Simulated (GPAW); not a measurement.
Consider O vacancy in NiO2 (monolayer).

```xyz
20
Lattice="-7.1000 2.4595 0.0000 1.4200 -7.3785 0.0000 0.0000 0.0000 11.5000" Properties=species:S:1:pos:R:3
Ni   -5.6606   -4.9086    5.7357
Ni   -2.8400    0.0000    5.7515
Ni   -5.6769    0.0019    5.7529
Ni   -1.4232   -2.4578    5.7530
Ni   -4.2606   -2.4815    5.7356
Ni    0.0001   -4.9226    5.7530
Ni   -2.8587   -4.9075    5.7357
O     0.0166   -6.5621    6.7023
O    -4.2654    0.8359    6.7023
O     0.0108   -1.6269    6.6998
O    -2.8513   -1.6523    6.7022
O    -5.6743   -1.6554    6.6998
O    -1.4365   -4.0963    6.6998
O    -5.6512   -3.2958    4.8199
O    -1.3867   -5.7553    4.7876
O    -5.6801    1.6729    4.8199
O    -1.4510   -0.8404    4.7876
O    -4.2623   -0.7826    4.7875
O     0.0000   -3.2793    4.7996
O    -2.8687   -3.2961    4.8199
```

Absorber: atom 2, with 3 O at 1.89 Å and 3 O at 1.91 Å (distorted octahedral). Method: GPAW, PBE, excited-electron core hole (neutral cell), 20-atom cell with 7.5 Å between holes, 3×3×1 k points, dipole transitions, Gaussian full width 1.44 eV up to 4 eV, rising linearly to 3.5 eV at 25 eV.

Where do the maxima of the Ni K edge fall?

Main maxima up to 27 eV above the zero (height): 18.8 eV (3.12). A K edge sees empty p states. The first eV above the zero hold little dipole weight, as the lowest empty bands are of d character; the main edge, of 4p character, rises through 0.6 near 11 eV above the zero. The total-energy difference is 8330.82 eV. The tabulated edge of the element is 8333 eV. The functional leaves an error of a few eV in such absolute values.

The Ni K spectrum (energy from the bottom of the conduction band, which holds the excited electron; intensity scaled to a mean of 1 over the first 20 eV):

```csv
E (eV),isotropic,ε ∥ x,ε ∥ z
-2.0,0.00,0.00,0.00
-1.5,0.00,0.00,0.00
-1.0,0.00,0.00,0.01
-0.5,0.01,0.00,0.02
0.0,0.02,0.01,0.06
0.5,0.04,0.02,0.09
1.0,0.05,0.02,0.10
1.5,0.04,0.02,0.08
2.0,0.02,0.01,0.04
2.5,0.01,0.00,0.01
3.0,0.00,0.00,0.00
3.5,0.00,0.00,0.00
4.0,0.01,0.01,0.01
4.5,0.02,0.01,0.02
5.0,0.02,0.02,0.02
5.5,0.02,0.01,0.02
6.0,0.01,0.01,0.01
6.5,0.02,0.01,0.02
7.0,0.03,0.02,0.05
7.5,0.06,0.04,0.08
8.0,0.09,0.08,0.13
8.5,0.15,0.12,0.20
9.0,0.22,0.17,0.33
9.5,0.32,0.22,0.52
10.0,0.44,0.28,0.78
10.5,0.59,0.36,1.06
11.0,0.75,0.46,1.33
11.5,0.90,0.56,1.57
12.0,1.03,0.66,1.78
12.5,1.15,0.76,1.94
13.0,1.27,0.89,2.03
13.5,1.41,1.08,2.06
14.0,1.60,1.36,2.07
14.5,1.82,1.69,2.10
15.0,2.05,1.99,2.18
15.5,2.24,2.21,2.30
16.0,2.38,2.36,2.41
16.5,2.48,2.50,2.46
17.0,2.60,2.70,2.40
17.5,2.76,3.01,2.25
18.0,2.94,3.39,2.04
18.5,3.09,3.72,1.82
19.0,3.12,3.86,1.62
19.5,2.96,3.71,1.46
20.0,2.64,3.28,1.36
20.5,2.23,2.69,1.31
21.0,1.83,2.10,1.30
21.5,1.51,1.61,1.30
22.0,1.29,1.28,1.30
22.5,1.14,1.07,1.28
23.0,1.05,0.95,1.25
23.5,0.98,0.87,1.20
24.0,0.93,0.82,1.15
24.5,0.89,0.78,1.11
25.0,0.86,0.75,1.09
25.5,0.84,0.73,1.08
26.0,0.84,0.72,1.08
26.5,0.83,0.71,1.08
27.0,0.83,0.70,1.08
27.5,0.82,0.70,1.07
```

The hole lies in one spin channel, while the script sums the empty states of both and takes the lower zero; where the two channels are split, this blurs and shifts the curve. Quadrupole 1s→3d transitions, which feed the pre-edge, are not in the dipole spectrum. The starting moments shrank to 0.00 μB or less, so this is hardly a magnetic state. Some eV above the zero the states pass the vacuum level, and features normal to the sheet may then be states of the box. In so small a cell the defects form an ordered array, and no site is far from one. The mesh is coarse (0.32 Å⁻¹ between points), so small maxima may be mesh ripples. Lifetime broadening is put in by hand, and intensities beyond about 20 eV depend on it and on the partial waves.

Run times and hardware (GPAW, PBE, spin-polarised, Ni7O13, 20 atoms, k-mesh 3×3×1, cutoff 450 eV), all on 4 MPI ranks of Arm Neoverse V2, shared host:

| run | spectrum's k-mesh | empty bands | core hole | wall time |
| --- | --- | --- | --- | --- |
| SCF | – | – | – | 3.7 min |
| core-level spectrum | 3×3×1 | 193 | XCH | 11 min |

[Banner, clock and machine lines of the logs are left out without a mark of their own.]

[Logs are printed without paths, hosts, clocks, repeated set-up lines and the standing remarks that a program may print on its own settings, such as how far it seeks lower states.]

[Hosts, paths, dates, database ids (printed as entryN), source tags and the programs' standing remarks are cut or masked in the printed files.]

[Lists of maxima count a maximum above −3 eV only where it reaches 4 % of the highest in the window and stands out from its surroundings by 2 % of it (1.5 % where it reaches 55 %); shoulders and weaker maxima are passed over, and of the rest the first, up to two pre-edge ones and the few strongest are named.]
